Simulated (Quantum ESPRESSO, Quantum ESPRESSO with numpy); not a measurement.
Entries from a set of simulations; values are calculated unless marked as measured.

```json
{"subject": "Carriers in Cd2TeS (invented, CuAu-ordered zincblende type)", "lattice_ang": [[4.3644, 0.0, 0.0], [0.0, 4.3644, 0.0], [0.0, 0.0, 6.1308]], "atoms": [["S", 0.0, 0.0, 0.0], ["Te", 0.5, 0.5, 0.5], ["Cd", 0.0, 0.5, 0.2198], ["Cd", 0.5, 0.0, 0.7802]], "method": "DFT PBEsol, scalar-relativistic, plane waves, PseudoDojo norm-conserving pseudopotentials", "program": "Quantum ESPRESSO 7.5 and Quantum ESPRESSO with numpy post-processing", "settings_of_one_run": "cutoff 102 Ry, 6×6×4 k-mesh, fixed occupations, SCF threshold 1.00e-11 Ry", "cost": "6 runs, 24 min in all on 4 MPI ranks of Arm Neoverse V2, shared host (the runs of this entry)", "notes": "The structure was built from a prototype and need not be the compound’s stable phase. Semilocal functionals usually give gaps that are too small, and light masses that are too light along with them. Spin–orbit coupling is left out, which can shift and split bands of the heavier elements. The structure was built on a prototype and is not known to exist; its stability against other structures was not tested.", "results": {"gap": "0.430 eV, direct", "valence_band_maximum": "Γ", "conduction_band_minimum": "Γ", "electron_masses_m": "0.0585, 0.0585, 0.0697", "hole_masses_along_100_from_the_top_branch_down_m": "4.63, 0.0531", "hole_masses_along_001_from_the_top_branch_down_m": "0.757, 0.757", "seebeck_coefficient_at_300_k_p_type_1e19_cm_minus3_x_y_z": "351, 351, 334 µV/K"}}
```

[Launcher and loader lines and one remark on files are left out of these logs.]

[Logs are printed without paths, hosts, clocks, repeated set-up lines and the standing remarks that a program may print on its own settings, such as how far it seeks lower states.]

[Hosts, paths, dates, database ids (printed as entryN), source tags and the programs' standing remarks are cut or masked in the printed files.]
